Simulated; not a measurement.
# Simulated STM of Au(111)-c(4x2)-Si surface alloy, part 2 of 3

Wanted: filled- and empty-state images of Au(111)-c(4x2)-Si surface alloy.

Plane-wave DFT, r2SCAN, built-in PAW (the session's first sound run).

So far, work function, upper face (eV): step 2 (relaxation) 5.21.

**3. Band densities for the images**

This step: plane-wave DFT, r2SCAN, built-in PAW; Tersoff-Hamann images.

In the Tersoff-Hamann model the current follows the density of the states between the Fermi level and the bias, at the tip's place. That density is a faint tail, so the mesh is dense, empty bands are added and converged tightly, and narrow windows give the spectrum.

input.yaml

```yaml
crystal:
  lattice:
    - [5.7699913345, 0.0, 0.0]
    - [0.0, 4.9969590753, 0.0]
    - [0.0, 0.0, 24.3667672949]
  atoms:
    - { symbol: Au, position: [0.0, 0.0, 0.3488357687] }
    - { symbol: Au, position: [0.25, 0.5, 0.3488357687] }
    - { symbol: Au, position: [0.5, 0.0, 0.3488357687] }
    - { symbol: Au, position: [0.75, 0.5, 0.3488357687] }
    - { symbol: Au, position: [0.0, 0.66666667, 0.4455079727] }
    - { symbol: Au, position: [0.25, 0.16666667, 0.4455079727] }
    - { symbol: Au, position: [0.5, 0.66666667, 0.4455079727] }
    - { symbol: Au, position: [0.75, 0.16666667, 0.4455079727] }
    - { symbol: Au, position: [-0.0006943455, 0.3350461713, 0.5430294259] }
    - { symbol: Au, position: [0.25, 0.8398259483, 0.5430621907] }
    - { symbol: Au, position: [0.5006943455, 0.3350461713, 0.5430294259] }
    - { symbol: Au, position: [0.75, 0.8246278685, 0.5535598125] }
    - { symbol: Au, position: [0.0033760716, 0.0511324421, 0.6481397934] }
    - { symbol: Au, position: [0.25, 0.5597671638, 0.6464815013] }
    - { symbol: Au, position: [0.4966239284, 0.0511324421, 0.6481397934] }
    - { symbol: Si, position: [0.75, 0.4597976791, 0.6323283137] }
kpoints:
  mp_grid: { grid: [10, 12, 1] }
hamiltonian:
  xc: r2scan
scf:
  occupations: { method: fermi_dirac, width: 0.05 }
  convergence: { dr2_threshold: 1.0e-09 }
  n_extra_bands: 31
efield:
  axis: 3
  dipole_correction: true
  ramp_position: 0.97
  ramp_width: 0.06
output:
  band_densities:
    - { e_range: [-0.3, 0] }
    - { e_range: [-1.0, 0] }
    - { e_range: [-2.0, 0] }
    - { e_range: [0, 0.3] }
    - { e_range: [0, 1.0] }
    - { e_range: [0, 2.0] }
    - { e_range: [-2.0, -1.8] }
    - { e_range: [-1.8, -1.6] }
    - { e_range: [-1.6, -1.4] }
    - { e_range: [-1.4, -1.2] }
    - { e_range: [-1.2, -1.0] }
    - { e_range: [-1.0, -0.8] }
    - { e_range: [-0.8, -0.6] }
    - { e_range: [-0.6, -0.4] }
    - { e_range: [-0.4, -0.2] }
    - { e_range: [-0.2, 0.0] }
    - { e_range: [0.0, 0.2] }
    - { e_range: [0.2, 0.4] }
    - { e_range: [0.4, 0.6] }
    - { e_range: [0.6, 0.8] }
    - { e_range: [0.8, 1.0] }
    - { e_range: [1.0, 1.2] }
    - { e_range: [1.2, 1.4] }
    - { e_range: [1.4, 1.6] }
    - { e_range: [1.6, 1.8] }
    - { e_range: [1.8, 2.0] }
  band_residual_tolerance: 0.0001
  dos: { projected: true, e_range: [-5, 4] }
  write_potential: true
  write_density: true
  volumetric_format: npy
```

Run with:

```sh
$ dft run input.yaml --threads 4 --pin off --max-ram 12288MiB --backend cpu --events-out ev --progress --plain --runs-dir out
```

Numbers of over 12 decimals in the logs are rounded to 6 here.

Log:

```text
[...]
Crystal: 16 atoms, lattice volume = 702.553 Å³
Basis set: ecut = 500 eV, 17771 PW (Γ), exchange–correlation on 180×160×720 points (64 copies of the dense FFT grid, shifted against one another)
Bands: 176, of which v1, the nominal top of the filled ones, is band 145 counted from 1 (144 counted from 0)
Symmetry: 2 space group operations
[...]
k-points: 42 of 120 (time reversal used)
[...]
SCF iter   1: F=—  HF=-198088.128210 eV  |F-HF|=—  |Δ(HF+E_count)|=         —  Δρ=9.19e-3  dr2=9.34e-1  dr2_τ=6.57e-2  ethr=1.77e-3  p=-0.018 e·Å  D=-4.68e-3 V/Å  ΔV_dip=0.11 eV  dr2_dipole=1.48e-4  V_vac-E_F(+/−)=5.10/4.99 eV  ⟨swp⟩=7.7  Hψ=30905  notcnv=0  defer=469
[...]
SCF iter  14: F=-198088.064093 eV  HF=-198088.064093 eV  |F-HF|=2.04e-10  |Δ(HF+E_count)|=  1.16e-10  Δρ=3.55e-8  dr2=1.71e-10  dr2_τ=9.29e-13  ethr=1.00e-12  p=-0.006 e·Å  D=-1.57e-3 V/Å  ΔV_dip=0.04 eV  dr2_dipole=4.26e-11  V_vac-E_F(+/−)=5.20/5.16 eV  ⟨swp⟩=8.8  Hψ=20860  notcnv=0
SCF 1 converged in 14 iterations: F = -198088.064093 eV  dr2 = 1.71e-10
[...]
SCF converged after 14 iterations
[...]
Free energy (F): -198088.064093 eV
[...]
Internal energy: -198088.020996 eV  (E = F + TS)
E sigma→0 (E₀):  -198088.042544 eV
Entropy (-TS):   -0.043097 eV (-2.694 meV/atom)
Fermi energy:    4.470744 eV
Dipole field:    D = -0.001570 V/Å  (p = -0.006095 e·Å, saw-weighted, corrected)
Work function:   Φ+ = 5.1999 eV   Φ− = 5.1616 eV
[...]
--- Band table (eV; the first three rows and the last of 42) ---
  k-point 0: bands = [... 141 lower, 4.0610, 4.3385, 4.5531, 4.6767, 4.8695, 5.2014, 5.6669, 5.9570, ... 27 higher]
  k-point 1: bands = [... 141 lower, 4.0503, 4.2858, 4.3684, 4.6261, 4.6663, 5.2084, 5.6401, 5.9894, ... 27 higher]
  k-point 2: bands = [... 141 lower, 3.4801, 4.0154, 4.3748, 4.6399, 4.6767, 4.9360, 5.6707, 5.9455, ... 27 higher]
  k-point 41: bands = [... 141 lower, 2.5753, 2.6060, 3.1631, 3.6412, 3.7314, 3.8098, 5.0585, 5.7288, ... 27 higher]
--- Band densities, each state counted as filled ---
  window                                       electrons  max residual (eV)  cut levels
  e_range: [-0.3, 0]                            1.350000             6.7e-7           0
  e_range: [-1, 0]                              4.900000             7.9e-7           0
  e_range: [-2, 0]                             11.216667             8.4e-7           0
  e_range: [0, 0.3]                             1.683333             1.7e-6           0
  e_range: [0, 1]                               5.183333             4.3e-6           0
  e_range: [0, 2]                               9.916667             7.4e-6           0
  e_range: [-2, -1.8]                           1.866667             8.4e-7           0
  e_range: [-1.8, -1.6]                         1.250000             6.8e-7           0
  e_range: [-1.6, -1.4]                         1.283333             7.1e-7           0
  e_range: [-1.4, -1.2]                         1.116667             7.1e-7           0
  e_range: [-1.2, -1]                           0.800000             7.5e-7           0
  e_range: [-1, -0.8]                           1.033333             7.9e-7           0
  e_range: [-0.8, -0.6]                         0.933333             7.1e-7           0
  e_range: [-0.6, -0.4]                         1.216667             7.5e-7           0
  e_range: [-0.4, -0.2]                         0.816667             6.5e-7           0
  e_range: [-0.2, 0]                            0.900000             6.7e-7           0
  e_range: [0, 0.2]                             1.300000             1.7e-6           0
  e_range: [0.2, 0.4]                           0.816667             1.6e-6           0
  e_range: [0.4, 0.6]                           1.166667             4.0e-6           0
  e_range: [0.6, 0.8]                           0.933333             4.3e-6           0
  e_range: [0.8, 1]                             0.966667             4.0e-6           0
  e_range: [1, 1.2]                             1.200000             5.0e-6           0
  e_range: [1.2, 1.4]                           0.700000             4.8e-6           0
  e_range: [1.4, 1.6]                           0.716667             4.8e-6           0
  e_range: [1.6, 1.8]                           1.266667             7.4e-6           0
  e_range: [1.8, 2]                             0.850000             5.1e-6           0
```

It took 5.5 min on 4 threads of Intel Xeon Platinum 8488C (Sapphire Rapids), shared host; peak memory 8.7 GiB; 22 min of CPU time.

Reading the cycles: dr2 is the Hartree energy of the density residual (eV), the measure of convergence; HF is the Harris–Foulkes estimate of the energy, which meets the free energy F at convergence.

Numbers from this step:

```yaml
energy_at_zero_smearing: -198088.0425 eV
work_function_upper_face: 5.200 eV
work_function_lower_face: 5.162 eV
dipole_along_the_normal: -0.006095 e·Å
decay_constant_at_minus_0p3_v: 1.276 Å⁻¹
decay_constant_at_minus_1_v: 1.296 Å⁻¹
decay_constant_at_minus_2_v: 1.324 Å⁻¹
decay_constant_at_plus_0p3_v: 1.250 Å⁻¹
decay_constant_at_plus_1_v: 1.207 Å⁻¹
decay_constant_at_plus_2_v: 1.126 Å⁻¹
step_between_the_vacuum_levels: 0.03825 eV
```

Tip height over the top atom over a1 and a2. Constant current at the density 5.648e-06 e/Å^3, sample bias +1 V.

Ten even steps from '0' (4.27 Å) to '9' (4.62 Å):
```
89999999999887766666778
88999999998877665556677
78899999998776554445567
77899999988765443344556
67889999887654432233456
56788998877654321122345
56778888876543211011234
45677888766432100001134
45677777765432100000123
45667777765432100000123
45667777665432110001123
45667777665443211111234
55677777766543322222344
56777777776654433333445
67778888777665544444556
77888888887776555555667
78888998888877665566677
88999999998887766666778
89999999999887766667778
89999999999887766666778
```
Columns: a1 from 0 to 0.978; rows upwards: a2 from 0 to 0.95.

Tip height over the top atom over a1 and a2. Constant current at the density 1.673e-05 e/Å^3, sample bias +2 V.

Ten even steps from '0' (4.29 Å) to '9' (4.58 Å):
```
99999999999998888888899
89999999999988777777888
88899999988877766666778
77888998888776555555667
67788888877665443334456
56778888776554322223345
56677888776543211111234
45677887765432110001124
45677787765432100000123
45677777765432100000123
45677777765432110001234
56677887766543221112234
56778888776654332233445
67788888877665544444556
78888888888776655556667
88999999998887776667778
99999999999988877778889
99999999999999888888899
99999999999999988888999
99999999999999988888999
```
Columns: a1 from 0 to 0.978; rows upwards: a2 from 0 to 0.95.

Tip height over the top atom over a1 and a2. Constant current at the density 1.015e-06 e/Å^3, sample bias -0.3 V.

Ten even steps from '0' (4.33 Å) to '9' (4.62 Å):
```
88999999998877665556677
78999999998876655455667
78899999988766544444567
67889999887765433333456
66788998877654322222345
56778888776543211112234
45677777765432110001223
34566776654432100000123
34456666554321000000112
23455555543321000000112
23445555443321100000112
33444554443322111111122
34445555444332222222233
44555555554443333333334
55566666665554443344445
66667777766665554445556
77777777777766655555666
78888888888777665566677
88899999988877666666677
88999999998877666566678
```
Columns: a1 from 0 to 0.978; rows upwards: a2 from 0 to 0.95.

Tip height over the top atom over a1 and a2. Constant current at the density 5.485e-06 e/Å^3, sample bias -2 V.

Ten even steps from '_' (4.32 Å) to '@' (4.60 Å):
```
%%%%@@@@@@@@@@@@@@@@@@%%####****++++++****##%%
##%%@@@@@@@@@@@@@@@@%%%%##****++++==++++****##
##%%%%@@@@@@@@@@@@%%%%##**++++==========++**##
**##%%%%@@@@@@@@@@%%####**++==----------==++**
**####%%@@@@@@@@%%%%##**++==--::::::::::--==++
++**##%%%%@@@@%%%%##**++==--::..........::--==
++**####%%%%%%%%%%##**++==::....______..::--==
==++**##%%%%%%%%####**==--::..__________..::==
==++**####%%%%%%##**++==--::..__________..::--
==++**############**++==--::..__________..::--
==++****##########**++==--::....______..::----
==++**############**++++==--::::......::::--==
++****############****++====--::::::::----====
****################****++====----------==++++
**######%%%%%%%%######****++++==========++++**
####%%%%%%%%%%%%%%%%######**++++++++++++****##
##%%%%%%@@@@@@@@%%%%%%%%####****++++++****####
%%%%@@@@@@@@@@@@@@@@%%%%%%##************####%%
%%%%@@@@@@@@@@@@@@@@@@%%%%####**********####%%
%%@@@@@@@@@@@@@@@@@@@@%%%%####**********####%%
```
Columns: a1 from 0 to 0.978; rows upwards: a2 from 0 to 0.95.

Density over a1 and a2. Constant height 4.5 Å over the top atom, sample bias +2 V.

Values in units of 1e-5 e/Å³, 12 rows by 16 columns, each cell a mean:
```
1.9 2.0 2.0 2.0 2.0 2.0 2.0 2.0 1.9 1.8 1.8 1.8 1.8 1.8 1.8 1.9
1.8 1.9 1.9 1.9 1.9 1.9 1.9 1.8 1.8 1.7 1.6 1.6 1.6 1.6 1.7 1.8
1.7 1.7 1.8 1.9 1.9 1.8 1.8 1.7 1.6 1.5 1.5 1.4 1.4 1.4 1.5 1.6
1.5 1.6 1.7 1.8 1.8 1.8 1.7 1.6 1.5 1.3 1.3 1.2 1.2 1.3 1.3 1.4
1.5 1.6 1.7 1.8 1.8 1.7 1.6 1.5 1.4 1.3 1.2 1.1 1.1 1.2 1.2 1.3
1.4 1.5 1.7 1.7 1.8 1.7 1.6 1.5 1.4 1.2 1.1 1.1 1.1 1.1 1.2 1.3
1.5 1.6 1.7 1.8 1.8 1.7 1.6 1.5 1.4 1.3 1.2 1.2 1.2 1.2 1.3 1.4
1.6 1.7 1.7 1.8 1.8 1.8 1.7 1.6 1.5 1.4 1.3 1.3 1.3 1.3 1.4 1.5
1.7 1.8 1.8 1.9 1.9 1.8 1.8 1.7 1.7 1.6 1.5 1.5 1.5 1.5 1.6 1.6
1.9 1.9 1.9 1.9 1.9 1.9 1.9 1.9 1.8 1.8 1.7 1.7 1.7 1.7 1.8 1.8
2.0 2.0 2.0 2.0 2.0 2.0 2.0 2.0 2.0 1.9 1.8 1.8 1.8 1.8 1.9 1.9
2.0 2.0 2.0 2.0 2.0 2.0 2.0 2.0 2.0 1.9 1.9 1.8 1.8 1.9 1.9 2.0
```
Columns: a1 from 0 to 0.978; rows upwards: a2 from 0 to 0.95.

The local density of states 4 A over the top atom by energy, zero at the Fermi level; values in e/(Å³ eV):

| energy (eV) | mean over the cell | over Si (atom 16) | over Au (atom 13) |
| --- | --- | --- | --- |
| -1.90 | 4.4e-6 | 2.6e-6 | 5.1e-6 |
| -1.70 | 4.4e-6 | 2.6e-6 | 5.1e-6 |
| -1.50 | 1.2e-5 | 6.3e-6 | 1.4e-5 |
| -1.30 | 1.1e-5 | 8.5e-6 | 1.3e-5 |
| -1.10 | 7.8e-6 | 6.3e-6 | 9.1e-6 |
| -0.90 | 1.2e-5 | 7.2e-6 | 1.3e-5 |
| -0.70 | 9.8e-6 | 4.2e-6 | 1.2e-5 |
| -0.50 | 2.0e-5 | 1.1e-5 | 2.5e-5 |
| -0.30 | 9.6e-6 | 7.1e-6 | 1.2e-5 |
| -0.10 | 1.2e-5 | 7.0e-6 | 1.6e-5 |
| 0.10 | 1.8e-5 | 1.1e-5 | 2.3e-5 |
| 0.30 | 1.4e-5 | 1.7e-6 | 1.7e-5 |
| 0.50 | 2.8e-5 | 1.5e-5 | 3.4e-5 |
| 0.70 | 2.1e-5 | 1.3e-5 | 2.8e-5 |
| 0.90 | 1.4e-5 | 1.2e-5 | 1.5e-5 |
| 1.10 | 3.0e-5 | 1.7e-5 | 3.8e-5 |
| 1.30 | 2.5e-5 | 1.4e-5 | 3.0e-5 |
| 1.50 | 2.1e-5 | 1.0e-5 | 2.4e-5 |
| 1.70 | 6.1e-5 | 4.1e-5 | 8.2e-5 |
| 1.90 | 2.6e-5 | 2.0e-5 | 3.0e-5 |

States from 0 to 2 eV. Table of planar mean of the window's density by height over the top atom:

| height over the top atom (Å) | planar mean of the window's density (e/Å³) |
| --- | --- |
| 1.50 | 0.0113 |
| 1.75 | 0.00705 |
| 2.00 | 0.00426 |
| 2.25 | 0.00253 |
| 2.50 | 0.00148 |
| 2.75 | 8.5e-4 |
| 3.00 | 4.9e-4 |
| 3.25 | 2.8e-4 |
| 3.50 | 1.6e-4 |
| 3.75 | 9.1e-5 |
| 4.00 | 5.2e-5 |
| 4.25 | 2.9e-5 |
| 4.50 | 1.7e-5 |
| 4.75 | 9.5e-6 |
| 5.00 | 5.5e-6 |
| 5.25 | 3.1e-6 |
| 5.50 | 1.8e-6 |
| 5.75 | 1.0e-6 |
| 6.00 | 6.0e-7 |
| 6.25 | 3.5e-7 |
| 6.50 | 2.0e-7 |
| 6.75 | 1.2e-7 |
| 7.00 | 7.2e-8 |

Projected DOS per atom over height of the atomic layer and energy from the Fermi level. Layers: Au4 Au4 Au4 SiAu3 from below.

Ten even steps from '0' (0.12 states/eV) to '9' (2.91 states/eV), each cell a mean:
```
0000
0000
0000
0000
0000
0000
0000
0000
0000
0000
0001
0001
0000
0001
4311
9964
8657
8558
7477
8556
9886
7775
```
Columns: height of the atomic layer (Å) from 8.5 to 15.7; rows upwards: energy from the Fermi level (eV) from -4.97 to 3.92.

Band density in the cb plane at fractional x = 0.750, with atoms of Au and Si within 0.2 Å of it.

Ten steps, logarithmic in the rise over the least value, from '0' (0.00 × 1e-2 Å⁻³) to '9' (3.31 × 1e-2 Å⁻³), each cell a mean:
```
23444444444555445688775455555432100000000000
23344444444554445789986444554321100000000000
23445554444554444789986445544321000000000000
23455655444554444678875667765321000000000000
34566776434555443455546788876431000000000000
34677898634555433344467888987532000000000000
35688998634555433334567766897532100000000000
34677886434555543334467766887532100000000000
24566665445676653334456767776431100000000000
23455554457797764334455667765431100000000000
23445544468999974344445566655432100000000000
23444544457898764445444556655432100000000000
23444444445676554566554556655432100000000000
```
Columns run along c (16.0 Å, from fractional 0.26 to 0.92 of the cell), rows up along b (5.0 Å). Atoms in or near the plane, at fractional coordinates: Au at (0.35, 0.50), Au at (0.45, 0.17), Au at (0.55, 0.82), Si at (0.63, 0.46).

Band density in the cb plane at fractional x = 0.750, with atoms of Au and Si within 0.2 Å of it.

Ten steps, logarithmic in the rise over the least value, from '0' (0.00 Å⁻³) to '9' (0.11 Å⁻³), each cell a mean:
```
12344544334555445788775445554432100000000000
12344544334444445789986444544321100000000000
23345544334444445789986445544321000000000000
23455655434444444678875666664321000000000000
24566776434444433455556788876421000000000000
24677898633444433344467878886531000000000000
24677998633444433334567766887531000000000000
24567886434455433344567766776431000000000000
23456665344676543344556666765431000000000000
23445554456798754344455666665421100000000000
12344444468999864444444556654432100000000000
12344444457898754455444455554432100000000000
12344544445676545566554455555432100000000000
```
Columns run along c (16.0 Å, from fractional 0.26 to 0.92 of the cell), rows up along b (5.0 Å). Atoms in or near the plane, at fractional coordinates: Au at (0.35, 0.50), Au at (0.45, 0.17), Au at (0.55, 0.82), Si at (0.63, 0.46).

Band density in the cb plane at fractional x = 0.750, with atoms of Au and Si within 0.2 Å of it.

Ten steps, logarithmic in the rise over the least value, from '0' (0.00 Å⁻³) to '9' (0.26 Å⁻³), each cell a mean:
```
12334443334454444678865344444321000000000000
12334443323333335799986434443321000000000000
12334443323333335789986444443321000000000000
12345665333343334678864566654321000000000000
23456886423443333456555677775421000000000000
23577997633333322334456777886421000000000000
23577998632333322333456655786431000000000000
23567997533444333334456655776431000000000000
13456776434676543334455666765421000000000000
12344554346888753334444556654321000000000000
12334443357999864344444445544321000000000000
12334443357898754444443344444321100000000000
12334443345677544556654344444321100000000000
```
Columns run along c (16.0 Å, from fractional 0.26 to 0.92 of the cell), rows up along b (5.0 Å). Atoms in or near the plane, at fractional coordinates: Au at (0.35, 0.50), Au at (0.45, 0.17), Au at (0.55, 0.82), Si at (0.63, 0.46).

By hand: a state at energy E under a flat barrier decays with κ = 0.512 √(barrier in eV) Å⁻¹. For the window at +0.3 V the mean barrier is 5.20 − (+0.15) = 5.05 eV, so κ = 1.15 Å⁻¹ for states at the zone centre; the fit gives 1.25 Å⁻¹. It is larger, as for states with momentum along the surface, which decay faster.

Over the biases and setpoints the corrugation runs from 0.28 to 0.61 Å.

(Part 2 of 3 ends here.)

[Logs are printed without paths, hosts, clocks, repeated set-up lines and the standing remarks that a program may print on its own settings, such as how far it seeks lower states.]

[Hosts, paths, dates, database ids (printed as entryN), source tags and the programs' standing remarks are cut or masked in the printed files.]
